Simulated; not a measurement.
# RbCl (001) on ZrN(001): work function and capacitance

How does RbCl (001) on ZrN(001) act as a gate dielectric or work-function layer?

Main program and level: unnamed code; plane-wave DFT, PBE-D3(BJ), built-in PAW.

## Step 1: The starting structure

The cell holds 16 atoms: 8 Zr and 8 N. Its edges and angles: a = 4.653 Å, b = 4.653 Å, c = 24.784 Å, α = 90.0°, β = 90.0°, γ = 90.0°. Vacuum lies along c.

Structure file:

```xyz
16
Lattice="4.6528 0.0000 0.0000 0.0000 4.6528 0.0000 0.0000 0.0000 24.7839" Properties=species:S:1:pos:R:3
Zr    0.0000    2.3264    9.0000
Zr    2.3264    0.0000    9.0000
N     0.0000    0.0000    9.0000
N     2.3264    2.3264    9.0000
Zr    0.0000    0.0000   11.2613
Zr    2.3264    2.3264   11.2613
N     0.0000    2.3264   11.2613
N     2.3264    0.0000   11.2613
Zr    0.0000    2.3264   13.5226
Zr    2.3264    0.0000   13.5226
N     0.0000    0.0000   13.5226
N     2.3264    2.3264   13.5226
Zr    0.0000    0.0000   15.7839
Zr    2.3264    2.3264   15.7839
N     0.0000    2.3264   15.7839
N     2.3264    0.0000   15.7839
```

## Step 2: The bare metal

The metal alone, strained to the film's lattice, gives the work function from which the change is counted. The dipole correction removes the false field that a one-sided slab makes across the periodic vacuum, so each face gets a flat vacuum level of its own.

input.yaml

```yaml
crystal:
  lattice:
    - [4.65276262, 0.0, 0.0]
    - [0.0, 4.65276262, 0.0]
    - [0.0, 0.0, 24.7839150836]
  atoms:
    - { symbol: Zr, position: [0.0, 0.5, 0.3631387523] }
    - { symbol: Zr, position: [0.5, 0.0, 0.3631387523] }
    - { symbol: "N", position: [0.0, 0.0, 0.3631387523] }
    - { symbol: "N", position: [0.5, 0.5, 0.3631387523] }
    - { symbol: Zr, position: [0.0, 0.0, 0.4543795841] }
    - { symbol: Zr, position: [0.5, 0.5, 0.4543795841] }
    - { symbol: "N", position: [0.0, 0.5, 0.4543795841] }
    - { symbol: "N", position: [0.5, 0.0, 0.4543795841] }
    - { symbol: Zr, position: [0.0, 0.5, 0.5456204159] }
    - { symbol: Zr, position: [0.5, 0.0, 0.5456204159] }
    - { symbol: "N", position: [0.0, 0.0, 0.5456204159] }
    - { symbol: "N", position: [0.5, 0.5, 0.5456204159] }
    - { symbol: Zr, position: [0.0, 0.0, 0.6368612477] }
    - { symbol: Zr, position: [0.5, 0.5, 0.6368612477] }
    - { symbol: "N", position: [0.0, 0.5, 0.6368612477] }
    - { symbol: "N", position: [0.5, 0.0, 0.6368612477] }
kpoints:
  mp_grid: { grid: [8, 8, 1] }
hamiltonian:
  xc: pbe
  dispersion: d3bj
scf:
  occupations: { method: fermi_dirac, width: 0.1 }
  convergence: { dr2_threshold: 1.0e-09 }
efield:
  axis: 3
  dipole_correction: true
  ramp_position: 0.97
  ramp_width: 0.06
relax:
  f_tol: 0.01
  max_steps: 90
  constraints: [{ sites: [0, 1, 2, 3, 4, 5, 6, 7] }]
output:
  write_potential: true
  write_density: true
  volumetric_format: npy
```

Launch:

```sh
> dft run input.yaml --threads 4 --pin off --max-ram 12288MiB --backend cpu --events-out ev --progress --plain --runs-dir out
```

Numbers of over 12 decimals in the logs are rounded to 6 here.

Log:

```text
Engine: dft, aarch64-unknown-linux-gnu
Pseudopotentials: kind: paw
Pseudopotential: Zr, paw, valence charge 12, recommended cutoff 420 eV (normal), Zr.paw
Pseudopotential: N, paw, valence charge 5, recommended cutoff 420 eV (normal), N.paw
Functional definition: PBE
  parameter kappa = 0.804
  parameter beta = 0.066725
  exchange = pbe_x(kappa = kappa, mu = beta*pi^2/3)
  correlation = pbe_c(beta = beta)
Crystal: 16 atoms, lattice volume = 536.527 Å³
Basis set: ecut = 420 eV, 10459 PW (Γ), exchange–correlation on 64×64×360 points (8 copies of the dense FFT grid, shifted against one another)
Bands: 84, of which v1, the nominal top of the filled ones, is band 68 counted from 1 (67 counted from 0)
Symmetry: 16 space group operations
k-points: 15 of 64
Non-local potential: Zr, projectors of the file, l = 0: 3, l = 1: 2, l = 2: 2, l = 3: 2
Non-local potential: N, projectors of the file, l = 0: 2, l = 1: 2, l = 2: 1
PAW form: soft (Blöchl's): semilocal exchange-correlation on the pseudo side does not see the compensation charge
PAW one-centre angular grid: Zr, 590 points (default); XC on 64 Gauss nodes
PAW one-centre angular grid: N, 110 points (default); XC on 64 Gauss nodes
Initial density: superposition of atomic densities (neutral atoms: chi_scale 0, normalization atom), corrected by the library's trained network
Initial wavefunctions: pseudopotential atomic-orbital guess
Functional: x = pbe(κ = 0.804, μ = 0.219515), c = pbe(β = 0.066725)
SCF iter   1: F=—  HF=-36570.899909 eV  |F-HF|=—  |Δ(HF+E_count)|=         —  Δρ=1.78e-3  dr2=6.30e-2  ethr=1.77e-3  p=0.000 e·Å  D=3.06e-14 V/Å  ΔV_dip=-0.00 eV  dr2_dipole=8.38e-8  V_vac-E_F(+/−)=2.56/2.56 eV  ⟨swp⟩=9.5  Hψ=5922  notcnv=0  defer=2
efield: sawtooth ramp at fractional position 0.9700 (set: `efield.ramp_position`, or a place that a band, a saddle search or an elastic batch's reference lends), width 0.0600; the density the first Hamiltonian is built on has a dipole p = 0.000 e·Å; the dipole correction subtracts the counter field D = 3.06e-14 V/Å, which shifts the + side's vacuum level by -0.00 eV against the − side's; the planar-averaged density in the ramp window peaks in size at 1.9e-5 e/Å³
preconditioner: auto → LDOS  [metal: Δε(μ)=0.052 eV  Ē_g=8.140 eV  σ=0.100 eV  W_gap=0.13  n_scr=104 (ndim 8)  ℏωp=13.6 eV  f_vac=0.571  D(μ)=8.49/eV (n_scr^D=48)  β→1.0]
SCF iter   2: F=—  HF=-36570.905250 eV  |F-HF|=—  |Δ(HF+E_count)|=   5.34e-3  Δρ=1.00e-3  dr2=7.34e-3  ethr=4.63e-5  p=0.000 e·Å  D=7.20e-6 V/Å  ΔV_dip=-0.00 eV  dr2_dipole=9.89e-8  V_vac-E_F(+/−)=2.53/2.53 eV  ⟨swp⟩=4.7  Hψ=2910  notcnv=0
SCF iter   3: F=—  HF=-36570.904782 eV  |F-HF|=—  |Δ(HF+E_count)|=   4.67e-4  Δρ=4.81e-4  dr2=5.37e-3  ethr=5.39e-6  p=0.000 e·Å  D=6.83e-6 V/Å  ΔV_dip=-0.00 eV  dr2_dipole=3.15e-9  V_vac-E_F(+/−)=2.51/2.51 eV  ⟨swp⟩=2.6  Hψ=2297  notcnv=0
SCF iter   4: F=—  HF=-36570.904187 eV  |F-HF|=—  |Δ(HF+E_count)|=   5.96e-4  Δρ=1.11e-4  dr2=3.25e-4  ethr=3.95e-6  p=0.000 e·Å  D=3.64e-6 V/Å  ΔV_dip=-0.00 eV  dr2_dipole=2.44e-9  V_vac-E_F(+/−)=2.46/2.46 eV  ⟨swp⟩=2.8  Hψ=1972  notcnv=0
SCF iter   5: F=—  HF=-36570.904161 eV  |F-HF|=—  |Δ(HF+E_count)|=   2.60e-5  Δρ=4.99e-5  dr2=3.09e-5  ethr=2.39e-7  p=0.000 e·Å  D=1.55e-6 V/Å  ΔV_dip=-0.00 eV  dr2_dipole=1.93e-10  V_vac-E_F(+/−)=2.44/2.44 eV  ⟨swp⟩=3.0  Hψ=2123  notcnv=0
SCF iter   6: F=—  HF=-36570.903098 eV  |F-HF|=—  |Δ(HF+E_count)|=   1.06e-3  Δρ=1.89e-5  dr2=2.45e-6  ethr=2.27e-8  p=0.000 e·Å  D=6.33e-7 V/Å  ΔV_dip=-0.00 eV  dr2_dipole=5.14e-12  V_vac-E_F(+/−)=2.43/2.43 eV  ⟨swp⟩=2.5  Hψ=2280  notcnv=0
SCF iter   7: F=—  HF=-36570.903396 eV  |F-HF|=—  |Δ(HF+E_count)|=   2.99e-4  Δρ=6.04e-6  dr2=8.64e-7  ethr=1.80e-9  p=0.000 e·Å  D=2.65e-7 V/Å  ΔV_dip=-0.00 eV  dr2_dipole=1.75e-12  V_vac-E_F(+/−)=2.43/2.43 eV  ⟨swp⟩=2.3  Hψ=2222  notcnv=0
SCF iter   8: F=—  HF=-36570.903396 eV  |F-HF|=—  |Δ(HF+E_count)|=   3.95e-8  Δρ=2.63e-6  dr2=9.80e-8  ethr=6.36e-10  p=0.000 e·Å  D=1.17e-7 V/Å  ΔV_dip=-0.00 eV  dr2_dipole=4.35e-13  V_vac-E_F(+/−)=2.43/2.43 eV  ⟨swp⟩=2.3  Hψ=1772  notcnv=0
SCF iter   9: F=—  HF=-36570.903396 eV  |F-HF|=—  |Δ(HF+E_count)|=   3.04e-9  Δρ=8.30e-7  dr2=6.90e-9  ethr=7.21e-11  p=0.000 e·Å  D=5.24e-8 V/Å  ΔV_dip=-0.00 eV  dr2_dipole=1.68e-14  V_vac-E_F(+/−)=2.43/2.43 eV  ⟨swp⟩=2.4  Hψ=1859  notcnv=0
SCF iter  10: F=-36570.903396 eV  HF=-36570.903396 eV  |F-HF|=2.84e-9  |Δ(HF+E_count)|=   1.82e-8  Δρ=1.84e-7  dr2=3.40e-10  ethr=1.00e-12  p=0.000 e·Å  D=2.44e-8 V/Å  ΔV_dip=-0.00 eV  dr2_dipole=5.95e-15  V_vac-E_F(+/−)=2.43/2.43 eV  ⟨swp⟩=10.4  Hψ=8614  notcnv=0
SCF 1 converged in 10 iterations: F = -36570.903396 eV  dr2 = 3.40e-10
  greatest PAW one-centre occupation: 0.996 electrons in one spin orbital (limit 2), on the Zr atom at site 1 (counted from 0), in its partial waves of l = 0
relax step   1: F+E_penalty+E_count = -36570.90339639 eV  Δ(F+E_penalty+E_count) = +0.000e0 eV  max|allowed force component| = 1.602e0 eV/Å  Δτ_max = 0.0000 Å  (10 SCF iters, accepted)
Initial density: handed on by an earlier stage of this run
Initial wavefunctions: those handed on with the density
iter 1 solved again at ethr=1.74e-3 eV; its pass at ethr=3.10e-3 eV (dr2=2.36e0 eV) is discarded
SCF iter   1: F=—  HF=-36571.109119 eV  |F-HF|=—  |Δ(HF+E_count)|=         —  Δρ=7.06e-3  dr2=2.56e0  ethr=1.74e-3  p=0.000 e·Å  D=7.57e-8 V/Å  ΔV_dip=-0.00 eV  dr2_dipole=1.05e0  V_vac-E_F(+/−)=2.53/2.53 eV  ⟨swp⟩=1.8  Hψ=4779  notcnv=0
efield: sawtooth ramp at fractional position 0.9700 (set: `efield.ramp_position`, or a place that a band, a saddle search or an elastic batch's reference lends), width 0.0600; the density the first Hamiltonian is built on has a dipole p = 0.000 e·Å; the dipole correction subtracts the counter field D = 7.57e-8 V/Å, which shifts the + side's vacuum level by -0.00 eV against the − side's; the planar-averaged density in the ramp window peaks in size at 2.0e-6 e/Å³
preconditioner: auto → LDOS  [metal: Δε(μ)=0.034 eV  Ē_g=8.229 eV  σ=0.100 eV  W_gap=0.08  n_scr=104 (ndim 8)  ℏωp=13.6 eV  f_vac=0.580  D(μ)=7.44/eV (n_scr^D=40)  β→1.0]
SCF iter   2: F=—  HF=-36571.020188 eV  |F-HF|=—  |Δ(HF+E_count)|=   8.89e-2  Δρ=3.15e-3  dr2=7.32e-2  ethr=1.74e-3  p=-0.037 e·Å  D=-1.25e-2 V/Å  ΔV_dip=0.31 eV  dr2_dipole=1.12e-2  V_vac-E_F(+/−)=2.63/2.32 eV  ⟨swp⟩=4.2  Hψ=2016  notcnv=0
SCF iter   3: F=—  HF=-36571.010765 eV  |F-HF|=—  |Δ(HF+E_count)|=   9.42e-3  Δρ=2.01e-3  dr2=2.30e-2  ethr=5.38e-5  p=-0.039 e·Å  D=-1.32e-2 V/Å  ΔV_dip=0.33 eV  dr2_dipole=4.25e-4  V_vac-E_F(+/−)=2.65/2.32 eV  ⟨swp⟩=3.3  Hψ=2444  notcnv=0
[...]
SCF 3 converged in 10 iterations: F = -36571.148667 eV  dr2 = 4.36e-10
relax step   3: F+E_penalty+E_count = -36571.14866651 eV  Δ(F+E_penalty+E_count) = -1.439e-1 eV  max|allowed force component| = 2.283e-1 eV/Å  Δτ_max = 0.0738 Å  (10 SCF iters, accepted)
[...]
relax step   4: F+E_penalty+E_count = -36571.15337814 eV  Δ(F+E_penalty+E_count) = -4.712e-3 eV  max|allowed force component| = 8.153e-2 eV/Å  Δτ_max = 0.0140 Å  (9 SCF iters, accepted)
[...]
relax step   5: F+E_penalty+E_count = -36571.15460725 eV  Δ(F+E_penalty+E_count) = -1.229e-3 eV  max|allowed force component| = 2.795e-2 eV/Å  Δτ_max = 0.0076 Å  (8 SCF iters, accepted)
SCF iter   1: F=—  HF=-36571.155534 eV  |F-HF|=—  |Δ(HF+E_count)|=         —  Δρ=1.16e-4  dr2=2.59e-4  ethr=1.57e-6  p=0.004 e·Å  D=1.33e-3 V/Å  ΔV_dip=-0.03 eV  dr2_dipole=5.21e-5  V_vac-E_F(+/−)=2.34/2.37 eV  ⟨swp⟩=2.0  Hψ=2080  notcnv=0
efield: sawtooth ramp at fractional position 0.9700 (set: `efield.ramp_position`, or a place that a band, a saddle search or an elastic batch's reference lends), width 0.0600; the density the first Hamiltonian is built on has a dipole p = 0.004 e·Å; the dipole correction subtracts the counter field D = 1.33e-3 V/Å, which shifts the + side's vacuum level by -0.03 eV against the − side's; the planar-averaged density in the ramp window peaks in size at 2.4e-6 e/Å³
preconditioner: auto → LDOS  [metal: Δε(μ)=0.050 eV  Ē_g=8.184 eV  σ=0.100 eV  W_gap=0.12  n_scr=104 (ndim 8)  ℏωp=13.6 eV  f_vac=0.576  D(μ)=8.40/eV (n_scr^D=40)  β→1.0]
SCF iter   2: F=—  HF=-36571.155511 eV  |F-HF|=—  |Δ(HF+E_count)|=   2.28e-5  Δρ=5.93e-5  dr2=4.84e-5  ethr=1.90e-7  p=0.004 e·Å  D=1.44e-3 V/Å  ΔV_dip=-0.04 eV  dr2_dipole=5.88e-6  V_vac-E_F(+/−)=2.34/2.37 eV  ⟨swp⟩=2.0  Hψ=1972  notcnv=0
SCF iter   3: F=—  HF=-36571.154437 eV  |F-HF|=—  |Δ(HF+E_count)|=   1.07e-3  Δρ=3.14e-5  dr2=9.25e-6  ethr=3.56e-8  p=0.004 e·Å  D=1.41e-3 V/Å  ΔV_dip=-0.03 eV  dr2_dipole=4.92e-7  V_vac-E_F(+/−)=2.34/2.37 eV  ⟨swp⟩=2.1  Hψ=2166  notcnv=0
SCF iter   4: F=—  HF=-36571.154715 eV  |F-HF|=—  |Δ(HF+E_count)|=   2.79e-4  Δρ=5.95e-6  dr2=2.76e-7  ethr=6.80e-9  p=0.004 e·Å  D=1.43e-3 V/Å  ΔV_dip=-0.04 eV  dr2_dipole=2.67e-9  V_vac-E_F(+/−)=2.34/2.37 eV  ⟨swp⟩=2.5  Hψ=2214  notcnv=0
SCF iter   5: F=—  HF=-36571.154715 eV  |F-HF|=—  |Δ(HF+E_count)|=   4.51e-8  Δρ=1.69e-6  dr2=1.12e-8  ethr=2.03e-10  p=0.004 e·Å  D=1.42e-3 V/Å  ΔV_dip=-0.04 eV  dr2_dipole=7.77e-11  V_vac-E_F(+/−)=2.34/2.37 eV  ⟨swp⟩=3.1  Hψ=2553  notcnv=0
SCF iter   6: F=—  HF=-36571.154715 eV  |F-HF|=—  |Δ(HF+E_count)|=   2.63e-9  Δρ=5.60e-7  dr2=2.44e-9  ethr=1.00e-12  p=0.004 e·Å  D=1.42e-3 V/Å  ΔV_dip=-0.04 eV  dr2_dipole=1.31e-11  V_vac-E_F(+/−)=2.34/2.37 eV  ⟨swp⟩=10.1  Hψ=8688  notcnv=0
SCF iter   7: F=-36571.154715 eV  HF=-36571.154715 eV  |F-HF|=1.44e-9  |Δ(HF+E_count)|=  3.64e-11  Δρ=1.13e-7  dr2=2.40e-10  ethr=1.00e-12  p=0.004 e·Å  D=1.42e-3 V/Å  ΔV_dip=-0.04 eV  dr2_dipole=3.22e-13  V_vac-E_F(+/−)=2.34/2.37 eV  ⟨swp⟩=9.0  Hψ=7699  notcnv=0
SCF 6 converged in 7 iterations: F = -36571.154715 eV  dr2 = 2.40e-10
relax step   6: F+E_penalty+E_count = -36571.15471534 eV  Δ(F+E_penalty+E_count) = -1.081e-4 eV  max|allowed force component| = 3.223e-3 eV/Å  Δτ_max = 0.0020 Å  (7 SCF iters, accepted)
NSCF: frozen V_eff on 15 k-points
the band table was solved once a step of the walk had ended and its energy, with any forces and stress, was formed, with the checks that follow a solve (6093 applications of the Hamiltonian). They found nothing against the state; the energy, forces and stress were not computed again (output.eigenvalues in the input reference)
WARN: The output density's exchange-correlation potential varies sharply where the density is thin. Do not read a vacuum level from v_tot or v_xc, or from such a field of the output density. On a cell that repeats whose density bears no net charge and no dipole along the vacuum's axis use v_es (v_loc + v_h of the components); under efield.dipole_correction with no amplitude use v_es + v_field, which holds any externa [...]
SCF converged after 7 iterations
Free energy (F): -36571.154715 eV
Harris-Foulkes:  -36571.154715 eV  (|F-HF|=1.44e-9)
Internal energy: -36570.884349 eV  (E = F + TS)
E sigma→0 (E₀):  -36571.019532 eV
Entropy (-TS):   -0.270366 eV (-16.898 meV/atom)
Fermi energy:    4.890411 eV
Dipole field:    D = 0.001423 V/Å  (p = 0.004219 e·Å, saw-weighted, corrected)
Work function:   Φ+ = 2.3380 eV   Φ− = 2.3732 eV
Levels:          The Fermi level and band energies are counted from a zero that moves with the ramp; work functions are not
--- Per-component energies (eV) ---
  E_band       = -1934.707618
  E_kinetic    = 3709.226471
  E_local      = -137552.259375  (includes V_loc(G=0)·N_el)
  E_nonlocal   = 987.759638
  E_hartree    = 66927.754320
  E_xc         = -1782.334675
  E_vxc        = -2149.818999  (∫ρ·V_xc dr)
  E_paw        = -24642.247162  (= ΣΔE_a)
  E_vpaw       = -785.129874  (= ΣTr[D̂ρ^β])
  E_aug_tail   = 0.000914  (compensation charges beyond the density's cutoff)
  E_efield     = 0.000003  (sawtooth field / dipole correction)
  E_vefield    = 0.002000  (∫n·V_field dr)
  E_ewald      = 55786.181147
  E_disp       = -4.965631  (pairwise vdW)
  E_smearing   = -0.270366  (= −TS)
  E_closure    = -0.000000  (closes the sum)
  Σ components = -36571.154715   (vs F -36571.154715, Δ=0.00e0)
--- Forces (eV/Å), atoms counted from 1 ---
  atom   1  Zr     0.00000000     0.00000000     1.69828519
  atom   2  Zr     0.00000000     0.00000000     1.69828519
  atom   3  N      0.00000000    -0.00000000    -0.91697126
  atom   4  N      0.00000000    -0.00000000    -0.91697126
  atom   5  Zr    -0.00000000    -0.00000000     0.33804280
  atom   6  Zr    -0.00000000     0.00000000     0.33804280
  atom   7  N      0.00000000     0.00000000    -1.11765089
  atom   8  N     -0.00000000    -0.00000000    -1.11765089
  atom   9  Zr    -0.00000000    -0.00000000    -0.00308876
  atom  10  Zr    -0.00000000    -0.00000000    -0.00308876
  atom  11  N      0.00000000    -0.00000000     0.00322312
  atom  12  N      0.00000000     0.00000000     0.00322312
  atom  13  Zr    -0.00000000     0.00000000    -0.00059922
  atom  14  Zr    -0.00000000     0.00000000    -0.00059922
  atom  15  N      0.00000000     0.00000000    -0.00123726
  atom  16  N      0.00000000     0.00000000    -0.00123726
  max |Σ_I F_I| component: 7.41e-6 eV/Å
--- Band table (eV; the first three rows and the last of 15) ---
  k-point 0: bands = [... 64 lower, 2.5112, 2.5112, 2.5834, 2.5834, 3.4643, 4.3828, 4.4992, 4.4992, ... 12 higher]
  k-point 1: bands = [... 64 lower, 2.5429, 2.6271, 2.9647, 3.0766, 3.9134, 4.5450, 4.6686, 4.6878, ... 12 higher]
  k-point 2: bands = [... 64 lower, 2.7740, 3.4649, 3.7740, 4.0303, 4.4561, 4.6879, 4.8169, 5.1299, ... 12 higher]
  k-point 14: bands = [... 64 lower, 5.9301, 5.9301, 5.9437, 5.9437, 6.7510, 6.7510, 6.8272, 6.8272, ... 12 higher]
--- Relaxed structure (6 steps of the walk, 6 accepted, 0 SCFs on fresh bases) ---
  F+E_penalty+E_count = -36571.15471534 eV   max|allowed force component| = 3.223e-3 eV/Å
  atoms:
    - { symbol: Zr, position: [0.0, 0.5, 0.3631387523] }
    - { symbol: Zr, position: [0.5, 0.0, 0.3631387523] }
    - { symbol: N, position: [0.0, 0.0, 0.3631387523] }
    - { symbol: N, position: [0.5, 0.5, 0.3631387523] }
    - { symbol: Zr, position: [0.0, 0.0, 0.4543795841] }
    - { symbol: Zr, position: [0.5, 0.5, 0.4543795841] }
    - { symbol: N, position: [0.0, 0.5, 0.4543795841] }
    - { symbol: N, position: [0.5, 0.0, 0.4543795841] }
    - { symbol: Zr, position: [0, 0.5, 0.545316] }
    - { symbol: Zr, position: [0.5, 0, 0.545316] }
    - { symbol: N, position: [0, 0, 0.547028] }
    - { symbol: N, position: [0.5, 0.5, 0.547028] }
    - { symbol: Zr, position: [0, 0, 0.633244] }
    - { symbol: Zr, position: [0.5, 0.5, 0.633244] }
    - { symbol: N, position: [0, 0.5, 0.639210] }
    - { symbol: N, position: [0.5, 0, 0.639210] }
```

Wall time 2 min (4 threads of Arm Neoverse V1, shared host); peak memory 1.4 GiB.

The steps of the relaxation:

| step | energy less that of the first step (eV) | largest force component (eV/Å) |
| --- | --- | --- |
| 1 | 0.0000 | 1.6019 |
| 2 | -0.1014 | 1.4686 |
| 3 | -0.2453 | 0.2283 |
| 4 | -0.2500 | 0.0815 |
| 5 | -0.2512 | 0.0280 |
| 6 | -0.2513 | 0.0032 |

Forces are held to the 16 operations that the run works with; a distortion that breaks them can't arise in this run.

The atoms that moved most (Å):

| atom | dx | dy | dz | length |
| --- | --- | --- | --- | --- |
| Zr13 | 0.000 | 0.000 | -0.090 | 0.090 |
| Zr14 | 0.000 | 0.000 | -0.090 | 0.090 |
| N15 | 0.000 | 0.000 | 0.058 | 0.058 |
| N16 | 0.000 | 0.000 | 0.058 | 0.058 |
| N12 | 0.000 | 0.000 | 0.035 | 0.035 |
| N11 | 0.000 | 0.000 | 0.035 | 0.035 |
| Zr10 | 0.000 | 0.000 | -0.008 | 0.008 |
| Zr9 | 0.000 | 0.000 | -0.008 | 0.008 |

Final coordinates:

```xyz
16
Lattice="4.6528 0.0000 0.0000 0.0000 4.6528 0.0000 0.0000 0.0000 24.7839" Properties=species:S:1:pos:R:3
Zr    0.0000    2.3264    9.0000
Zr    2.3264    0.0000    9.0000
N     0.0000    0.0000    9.0000
N     2.3264    2.3264    9.0000
Zr    0.0000    0.0000   11.2613
Zr    2.3264    2.3264   11.2613
N     0.0000    2.3264   11.2613
N     2.3264    0.0000   11.2613
Zr    0.0000    2.3264   13.5151
Zr    2.3264    0.0000   13.5151
N     0.0000    0.0000   13.5575
N     2.3264    2.3264   13.5575
Zr    0.0000    0.0000   15.6943
Zr    2.3264    2.3264   15.6943
N     0.0000    2.3264   15.8421
N     2.3264    0.0000   15.8421
```

Numbers from this step:

```yaml
energy_at_zero_smearing: -36571.0195 eV
work_function_upper_face: 2.338 eV
work_function_lower_face: 2.373 eV
dipole_along_the_normal: 0.004219 e·Å
step_between_the_vacuum_levels: -0.03524 eV
```

Running mean over 2.261 and then 3.29 Å of the planar mean; the ramp of the sawtooth is left out. The electron's electrostatic potential energy less the Fermi level by z:

z (Å), electron's electrostatic potential energy less the Fermi level (eV) and a bar from the least value:
```
      3.5        2.4 ##############################
      4.0        2.4 ##############################
      4.5        2.3 ##############################
      5.0        2.3 ##############################
      5.5        2.1 #############################
      6.0        1.7 #############################
      6.5        0.5 ##########################
      7.0       -1.2 ######################
      7.5       -3.2 ##################
      8.0       -5.3 ##############
      8.5       -7.3 #########
      9.0       -9.1 #####
      9.5      -10.5 ##
     10.0      -11.2 #
     10.5      -11.4 #
     11.0      -11.4 
     11.5      -11.4 
     12.0      -11.5 
     12.5      -11.5 
     13.0      -11.6 
     13.5      -11.6 
     14.0      -11.6 
     14.5      -11.5 
     15.0      -11.1 #
     15.5      -10.0 ####
     16.0       -8.2 #######
     16.5       -6.1 ############
     17.0       -4.0 ################
     17.5       -2.0 #####################
     18.0       -0.1 #########################
     18.5        1.3 ############################
     19.0        2.0 #############################
     19.5        2.3 ##############################
     20.0        2.3 ##############################
     20.5        2.3 ##############################
     21.0        2.3 ##############################
     21.5        2.3 ##############################
```

The relaxation took 6 steps and lowered the energy by 0.25 eV; the largest force on the free atoms ends at 0.0032 eV/Å.

The work function of the upper face is 2.34 eV.

(Part 1 of 5 ends here.)

[Logs are printed without paths, hosts, clocks, repeated set-up lines and the standing remarks that a program may print on its own settings, such as how far it seeks lower states.]

[Hosts, paths, dates, database ids (printed as entryN), source tags and the programs' standing remarks are cut or masked in the printed files.]

[Maps of the electrostatic potential energy from the program leave out the sawtooth potential of an applied field or a dipole correction, so their vacuum need not be flat; planar profiles and work functions include it.]
